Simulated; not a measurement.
**V(100) with 4 thermally displaced layers, 2x2: scattering by thermal displacements**

Aim: the resistivity of V at 80 K from frozen thermal displacements between perfect leads.

Program: an electronic-structure code. Level of theory: plane-wave DFT, PBE, PAW files; ballistic transport by layer matching (Landauer), zero bias; PAW set soft_1. Results are calculated unless marked as measured.

## 1. Set-up

The cell holds 56 atoms: 56 V. Cell: a = 6.052 Å, b = 6.052 Å, c = 21.182 Å, α = 90.0°, β = 90.0°, γ = 90.0°. It derives from V. Regions: lead, 40 atoms (40 V); scattering region, 16 atoms (16 V). The structure is stacked along c, and the current runs across the ab planes.

## 2. With 4 displaced layers

Each atom of 4 layers is moved at random, by amounts drawn from a normal law 0.0491 Å wide in each direction from the Debye model (380 K) at 80 K. The layers about the cell's end stay perfect and serve as the lead. Disorder leaves little or no symmetry, which makes such runs dear. Energies from -0.05 to 0.05 eV in steps of 0.05 eV are too few for the program's thermal sum, so it prints no conductance; for a metal the transmission near the Fermi level serves, at a fraction of the cost.

File input.yaml:

```yaml
crystal:
  lattice:
    - [6.052, 0.0, 0.0]
    - [0.0, 6.052, 0.0]
    - [0.0, 0.0, 21.182]
  atoms:
    - { symbol: V, position: [0.0, 0.0, 0.0357142857] }
    - { symbol: V, position: [0.0, 0.5, 0.0357142857] }
    - { symbol: V, position: [0.5, 0.0, 0.0357142857] }
    - { symbol: V, position: [0.5, 0.5, 0.0357142857] }
    - { symbol: V, position: [0.25, 0.25, 0.1071428571] }
    - { symbol: V, position: [0.25, 0.75, 0.1071428571] }
    - { symbol: V, position: [0.75, 0.25, 0.1071428571] }
    - { symbol: V, position: [0.75, 0.75, 0.1071428571] }
    - { symbol: V, position: [0.0, 0.0, 0.1785714286] }
    - { symbol: V, position: [0.0, 0.5, 0.1785714286] }
    - { symbol: V, position: [0.5, 0.0, 0.1785714286] }
    - { symbol: V, position: [0.5, 0.5, 0.1785714286] }
    - { symbol: V, position: [0.25, 0.25, 0.25] }
    - { symbol: V, position: [0.25, 0.75, 0.25] }
    - { symbol: V, position: [0.75, 0.25, 0.25] }
    - { symbol: V, position: [0.75, 0.75, 0.25] }
    - { symbol: V, position: [0.0, 0.0, 0.3214285714] }
    - { symbol: V, position: [0.0, 0.5, 0.3214285714] }
    - { symbol: V, position: [0.5, 0.0, 0.3214285714] }
    - { symbol: V, position: [0.5, 0.5, 0.3214285714] }
    - { symbol: V, position: [0.2510200648, 0.2489282169, 0.3943416652] }
    - { symbol: V, position: [0.2508510676, 0.7456540482, 0.393695333] }
    - { symbol: V, position: [0.7605795135, 0.2576837849, 0.3912258597] }
    - { symbol: V, position: [0.7397334792, 0.7449432973, 0.3929529379] }
    - { symbol: V, position: [0.981136738, 0.9982249162, 0.4613976487] }
    - { symbol: V, position: [0.9940590245, 0.4955843596, 0.4635525194] }
    - { symbol: V, position: [0.5033396094, 0.0084580398, 0.4639877664] }
    - { symbol: V, position: [0.511086287, 0.4946031934, 0.465100527] }
    - { symbol: V, position: [0.2573299652, 0.2507627334, 0.5339908282] }
    - { symbol: V, position: [0.2425219281, 0.7462864138, 0.5362247058] }
    - { symbol: V, position: [0.7418088429, 0.2483029327, 0.5353451965] }
    - { symbol: V, position: [0.7543879471, 0.751741556, 0.5365380522] }
    - { symbol: V, position: [0.9946954077, 0.9989484286, 0.60896014] }
    - { symbol: V, position: [0.0121163914, 0.4897850457, 0.6106521859] }
    - { symbol: V, position: [0.5109192536, 0.0063388759, 0.6077558746] }
    - { symbol: V, position: [0.4974531054, 0.511829102, 0.6116868051] }
    - { symbol: V, position: [0.25, 0.25, 0.6785714286] }
    - { symbol: V, position: [0.25, 0.75, 0.6785714286] }
    - { symbol: V, position: [0.75, 0.25, 0.6785714286] }
    - { symbol: V, position: [0.75, 0.75, 0.6785714286] }
    - { symbol: V, position: [0.0, 0.0, 0.75] }
    - { symbol: V, position: [0.0, 0.5, 0.75] }
    - { symbol: V, position: [0.5, 0.0, 0.75] }
    - { symbol: V, position: [0.5, 0.5, 0.75] }
    - { symbol: V, position: [0.25, 0.25, 0.8214285714] }
    - { symbol: V, position: [0.25, 0.75, 0.8214285714] }
    - { symbol: V, position: [0.75, 0.25, 0.8214285714] }
    - { symbol: V, position: [0.75, 0.75, 0.8214285714] }
    - { symbol: V, position: [0.0, 0.0, 0.8928571429] }
    - { symbol: V, position: [0.0, 0.5, 0.8928571429] }
    - { symbol: V, position: [0.5, 0.0, 0.8928571429] }
    - { symbol: V, position: [0.5, 0.5, 0.8928571429] }
    - { symbol: V, position: [0.25, 0.25, 0.9642857143] }
    - { symbol: V, position: [0.25, 0.75, 0.9642857143] }
    - { symbol: V, position: [0.75, 0.25, 0.9642857143] }
    - { symbol: V, position: [0.75, 0.75, 0.9642857143] }
kpoints:
  mp_grid: { grid: [4, 4, 1] }
hamiltonian:
  xc: pbe
  pseudopotentials: { kind: paw, paw: { folder: soft_1 } }
scf:
  occupations: { method: fermi_dirac, width: 0.1 }
output:
  transmission: { leads: [[0, 4]], kmesh: [8, 8], e_range: [-0.05, 0.05], de: 0.05 }
  write_potential: true
  write_density: true
  volumetric_format: npy
  elf: true
```

On the command line:

```sh
> dft run input.yaml --threads 4 --pin off --max-ram 15360MiB --backend cpu --events-out ev --progress --plain --runs-dir out
```

Numbers of over 12 decimals in the logs are rounded to 6 here.

The program printed:

```text
Engine: dft, aarch64-unknown-linux-gnu
Pseudopotentials: kind: paw
Pseudopotential: V, paw, valence charge 13, recommended cutoff 420 eV (normal), soft_1/V.paw
Functional definition: PBE
  parameter kappa = 0.804
  parameter beta = 0.066725
  exchange = pbe_x(kappa = kappa, mu = beta*pi^2/3)
  correlation = pbe_c(beta = beta)
Crystal: 56 atoms, lattice volume = 775.827 Å³
Basis set: ecut = 420 eV, 15155 PW (Γ)
Bands: 437, of which v1, the nominal top of the filled ones, is band 364 counted from 1 (363 counted from 0)
Symmetry: 1 space group operations
Space group: P1 (ITA 1), of the structure as read, at distance tolerance 9.2e-5 Å
k-points: 10 of 16 (time reversal used)
Non-local potential: V, projectors of the file, l = 0: 3, l = 1: 2, l = 2: 3, l = 3: 1
PAW form: soft (Blöchl's): semilocal exchange-correlation on the pseudo side does not see the compensation charge
PAW one-centre angular grid: V, 590 points (default); XC on 64 Gauss nodes
Initial density: superposition of atomic densities (chi_scale 0.1, normalization cell)
Initial wavefunctions: pseudopotential atomic-orbital guess
Functional: x = pbe(κ = 0.804, μ = 0.219515), c = pbe(β = 0.066725)
SCF iter   1: F=—  HF=-163110.489281 eV  |F-HF|=—  |Δ(HF+E_count)|=         —  Δρ=8.22e-2  dr2=5.66e1  ethr=3.10e-3  ⟨swp⟩=6.2  Hψ=15831  notcnv=0
preconditioner: auto → Kerker (q_TF=auto, 2.700 Å⁻¹)  [metal: Δε(μ)=0.007 eV  Ē_g=3.251 eV  σ=0.100 eV  W_gap=0.02  n_scr=262 (ndim 8)  ℏωp=22.3 eV  f_vac=0.000  D(μ)=90.35/eV (n_scr^D=1258)]
SCF iter   2: F=—  HF=-163096.953543 eV  |F-HF|=—  |Δ(HF+E_count)|=    1.35e1  Δρ=2.97e-2  dr2=7.37e0  ethr=3.10e-3  ⟨swp⟩=3.5  Hψ=9401  notcnv=0
SCF iter   3: F=—  HF=-163096.050026 eV  |F-HF|=—  |Δ(HF+E_count)|=   9.04e-1  Δρ=9.36e-3  dr2=3.48e-1  ethr=1.01e-3  ⟨swp⟩=2.2  Hψ=6413  notcnv=0
SCF iter   4: F=—  HF=-163096.163669 eV  |F-HF|=—  |Δ(HF+E_count)|=   1.14e-1  Δρ=1.58e-3  dr2=1.25e-2  ethr=4.78e-5  ⟨swp⟩=2.3  Hψ=7095  notcnv=0
SCF iter   5: F=—  HF=-163096.163327 eV  |F-HF|=—  |Δ(HF+E_count)|=   3.42e-4  Δρ=2.89e-4  dr2=4.83e-4  ethr=1.72e-6  ⟨swp⟩=2.0  Hψ=5400  notcnv=0
SCF iter   6: F=—  HF=-163096.163510 eV  |F-HF|=—  |Δ(HF+E_count)|=   1.83e-4  Δρ=1.06e-4  dr2=1.08e-4  ethr=6.64e-8  ⟨swp⟩=2.0  Hψ=8098  notcnv=0
SCF iter   7: F=—  HF=-163096.163450 eV  |F-HF|=—  |Δ(HF+E_count)|=   6.01e-5  Δρ=5.05e-5  dr2=2.48e-5  ethr=1.49e-8  ⟨swp⟩=2.0  Hψ=5244  notcnv=0
SCF iter   8: F=—  HF=-163096.163619 eV  |F-HF|=—  |Δ(HF+E_count)|=   1.69e-4  Δρ=9.42e-6  dr2=9.38e-7  ethr=3.41e-9  ⟨swp⟩=2.0  Hψ=5663  notcnv=0
SCF iter   9: F=-163096.163619 eV  HF=-163096.163619 eV  |F-HF|=4.94e-8  |Δ(HF+E_count)|=   9.49e-8  Δρ=2.35e-6  dr2=5.60e-8  ethr=1.37e-11  ⟨swp⟩=11.4  Hψ=11751  notcnv=0
SCF 1 converged in 9 iterations: F = -163096.163619 eV  dr2 = 5.60e-8
  greatest PAW one-centre occupation: 1.000 electrons in one spin orbital (limit 2), on the V atom at site 43 (counted from 0), in its partial waves of l = 0
transmission: 96 of 918 steps passed
transmission: 186 of 918 steps passed
[...]
transmission: 918 of 918 steps passed
SCF converged after 9 iterations
Free energy (F): -163096.163619 eV
Harris-Foulkes:  -163096.163619 eV  (|F-HF|=4.94e-8)
Internal energy: -163092.867108 eV  (E = F + TS)
E sigma→0 (E₀):  -163094.515364 eV
Entropy (-TS):   -3.296511 eV (-58.866 meV/atom)
Fermi energy:    16.049534 eV
--- Per-component energies (eV) ---
  E_band       = -8458.783919
  E_kinetic    = 16523.147303
  E_local      = -56082.330089  (includes V_loc(G=0)·N_el)
  E_nonlocal   = 4551.087669
  E_hartree    = 23271.193275
  E_xc         = -6436.481691
  E_vxc        = -8142.170636  (∫ρ·V_xc dr)
  E_paw        = -63006.311799  (= ΣΔE_a)
  E_vpaw       = -11850.943318  (= ΣTr[D̂ρ^β])
  E_aug_tail   = 0.055047  (compensation charges beyond the density's cutoff)
  E_ewald      = -81913.226824
  E_smearing   = -3.296511  (= −TS)
  E_closure    = 0.000000  (closes the sum)
  Σ components = -163096.163619   (vs F -163096.163619, Δ=0.00e0)
--- Band table (eV; the first three rows and the last of 10) ---
  k-point 0: bands = [... 360 lower, 16.4269, 16.4360, 16.4384, 16.4415, 16.4456, 16.4491, 16.5640, 16.5843, ... 69 higher]
  k-point 1: bands = [... 360 lower, 16.2921, 16.2992, 16.3044, 16.3124, 16.3166, 16.3263, 16.3476, 16.3531, ... 69 higher]
  k-point 2: bands = [... 360 lower, 15.9489, 15.9550, 15.9573, 15.9619, 15.9649, 15.9734, 15.9751, 15.9777, ... 69 higher]
  k-point 9: bands = [... 360 lower, 15.5671, 15.5731, 15.5830, 15.5995, 15.6161, 15.6356, 15.6394, 15.6451, ... 69 higher]
--- Transmission ---
  basis      : 325 plane waves across, 27 finite elements along
  points     : 34, standing for a mesh of 8 x 8
  energies   : 3 from -0.050000 to 0.050000 eV about the Fermi level, 0.050000 eV apart; the leads are filled to 0.000000 eV, and channels, transmission and decay are at 0.000000 eV
  crystal 0  : V4, at the sites [0, 4], period 1.5130 Å, over 15.13 Å; its Hamiltonian steps by up to 1.5 meV
    offset         : up to 0.0000 Å between an atom of the period and one for which it stands
    channels       : 1.004688e1 a spin
    conductance    : none, the energies end too early or step too widely for 300 K: set another output.transmission.e_range or a lower de, or, where they end at an eighth of basis.ecutwfc, a higher one
  junction   : crystal 0 to crystal 0, 0.70 to 20.37 Å
    transmission   : 8.528694e0 a spin
    conductance    : none, the energies end too early or step too widely for 300 K: set another output.transmission.e_range or a lower de, or, where they end at an eighth of basis.ecutwfc, a higher one
```

The job ended after 16 min (4 threads of Arm Neoverse V1, shared host; peak memory 6.7 GiB).

In the SCF lines HF is the Harris–Foulkes energy and dr2 the Hartree energy of the density residual, in eV; the loop may stop once dr2 is under the threshold and the program's other checks hold. Hψ counts applications of the Hamiltonian.

This run has no spin polarisation, although V can carry a moment.

This step gave:

- free energy: -163096.1636 eV
- energy at zero smearing: -163094.5154 eV
- Fermi energy: 16.05 eV
- cell area: 36.63 Å²
- transmission per spin nearest the Fermi level: 8.529
- open channels per spin nearest the Fermi level: 10.05
- step of the lead's potential: 1.5 meV

Per spin. Table of transmission, zone mean by energy, zero at the Fermi level:

| energy (eV) | transmission, zone mean |
| --- | --- |
| -0.0500 | 8.72 |
| 0.0000 | 8.53 |
| 0.0500 | 8.13 |

Per spin. Open channels, zone mean, lead against energy, zero at the Fermi level:

| energy (eV) | open channels, zone mean, lead |
| --- | --- |
| -0.0500 | 10.5 |
| 0.0000 | 10.0 |
| 0.0500 | 9.42 |

Transmission over k1 and k2. At 0.0000 eV from the Fermi level.

Ten even steps from '_' (3.0) to '@' (12.2):
```
::__==######==__
..==**@@@@@@##==
::##@@%%%%%%@@##
**##@@%%%%%%@@##
::##@@%%%%%%@@##
..==##@@@@@@**==
::__==######==__
__::..::++::..::
```
Columns: k1 (b1) from -0.5 to 0.375; rows upwards: k2 (b2) from -0.5 to 0.375.

Open channels over k1 and k2. At 0.0000 eV from the Fermi level.

Ten even steps from '_' (4.0) to '@' (14.0):
```
::__++%%%%%%++__
::++%%@@@@@@%%++
::%%@@######@@%%
**%%@@######@@%%
::%%@@######@@%%
::++%%@@@@@@%%++
::__++%%%%%%++__
__::::::**::::::
```
Columns: k1 (b1) from -0.5 to 0.375; rows upwards: k2 (b2) from -0.5 to 0.375.

Electrostatic potential energy in the ca plane at fractional y = 0.000, with atoms of V within 0.2 Å of it. With pseudopotentials it is smooth inside the atoms' cores, unlike the true potential.

Ten even steps from '0' (-24 eV) to '9' (18 eV), each cell a mean:
```
96100069972000599710003899500017996000169971
98511489996213799850026999731158998411589985
99887899999878999986679999987789999878999999
99999999999999999999999999999999999999999999
99999999999999999999999999998899999999999999
99744799997546899985458999853479999744799997
97200279983001699840005999510028997200279983
96000059971000499820002899400017995000069970
96100069972000599830003899500028996000179971
98521489996213799973137999842369998411589985
99877899999878999998789999998899999877899999
99999999999999999999999999999999999999999999
99999999999999999999999999999999999999999999
99754799998546899987679999975589999745799997
97200279983001699951027999610038997200279983
96000059971000489710004899400007995000069960
```
Columns run along c (16.0 Å, from fractional 0.12 to 0.88 of the cell; values clipped at the 3rd and 97th percentile), rows up along a (6.1 Å). Atoms in or near the plane, at fractional coordinates: V at (0.18, 0.00), V at (0.18, 0.50), V at (0.32, 0.00), V at (0.32, 0.50), V at (0.46, 0.98), V at (0.46, 0.50), V at (0.61, 0.99), V at (0.61, 0.51), V at (0.75, 0.00), V at (0.75, 0.50).

Valence density in the ca plane at fractional y = 0.000, with atoms of V within 0.2 Å of it. It is the smooth field of the valence electrons, not physical close to the nuclei.

Ten even steps from '0' (0 e/Å³) to '9' (15 e/Å³), each cell a mean:
```
00266200001573000016940000037610000266100001
00011000000110000002210000001100000011000000
00000000000000000000000000000000000000000000
00000000000000000000000000000000000000000000
00000000000000000000000000000000000000000000
00000000000000000000000000000000000000000000
00133100000341000002420000025410000133100000
00288300001794000016951000049710000388200002
00266200001573000004740000026410000266100001
00011000000110000000100000001000000011000000
00000000000000000000000000000000000000000000
00000000000000000000000000000000000000000000
00000000000000000000000000000000000000000000
00000000000000000000000000000000000000000000
00133100000341000001210000013200000133100000
00289300001794000016840000039720000398200002
```
Columns run along c (16.0 Å, from fractional 0.12 to 0.88 of the cell), rows up along a (6.1 Å). Atoms in or near the plane, at fractional coordinates: V at (0.18, 0.00), V at (0.18, 0.50), V at (0.32, 0.00), V at (0.32, 0.50), V at (0.46, 0.98), V at (0.46, 0.50), V at (0.61, 0.99), V at (0.61, 0.51), V at (0.75, 0.00), V at (0.75, 0.50).

ELF in the ca plane at fractional y = 0.000, with atoms of V within 0.2 Å of it. It is the smooth field of the valence electrons, not physical close to the nuclei.

Values, 9 rows by 16 columns, each cell a mean:
```
0.31 0.58 0.31 0.32 0.58 0.32 0.33 0.62 0.31 0.31 0.59 0.32 0.32 0.58 0.32 0.31
0.42 0.24 0.43 0.42 0.24 0.43 0.38 0.25 0.43 0.41 0.25 0.43 0.40 0.25 0.44 0.41
0.45 0.29 0.46 0.45 0.29 0.45 0.45 0.29 0.47 0.44 0.28 0.46 0.44 0.29 0.46 0.44
0.32 0.48 0.33 0.32 0.48 0.32 0.31 0.49 0.33 0.32 0.52 0.33 0.32 0.48 0.33 0.31
0.31 0.69 0.30 0.32 0.69 0.30 0.32 0.68 0.30 0.32 0.68 0.30 0.32 0.69 0.30 0.32
0.34 0.33 0.35 0.34 0.33 0.36 0.34 0.31 0.36 0.34 0.28 0.37 0.33 0.33 0.37 0.33
0.48 0.36 0.48 0.48 0.36 0.48 0.47 0.39 0.47 0.48 0.38 0.48 0.47 0.36 0.48 0.48
0.37 0.25 0.38 0.37 0.25 0.39 0.37 0.22 0.40 0.36 0.24 0.39 0.36 0.25 0.39 0.35
0.31 0.67 0.30 0.32 0.66 0.31 0.32 0.61 0.30 0.30 0.65 0.31 0.32 0.66 0.30 0.32
```
Columns run along c (16.0 Å, from fractional 0.12 to 0.88 of the cell), rows up along a (6.1 Å). Atoms in or near the plane, at fractional coordinates: V at (0.18, 0.00), V at (0.18, 0.50), V at (0.32, 0.00), V at (0.32, 0.50), V at (0.46, 0.98), V at (0.46, 0.50), V at (0.61, 0.99), V at (0.61, 0.51), V at (0.75, 0.00), V at (0.75, 0.50).

Over the solved energies the transmission per spin lies between 8.13 and 8.72, out of 9.98 channels of the lead on average (up to 10.5).

(Continued in part 2 of 2.)

[Logs are printed without paths, hosts, clocks, repeated set-up lines and the standing remarks that a program may print on its own settings, such as how far it seeks lower states.]

[Hosts, paths, dates, database ids (printed as entryN), source tags and the programs' standing remarks are cut or masked in the printed files.]
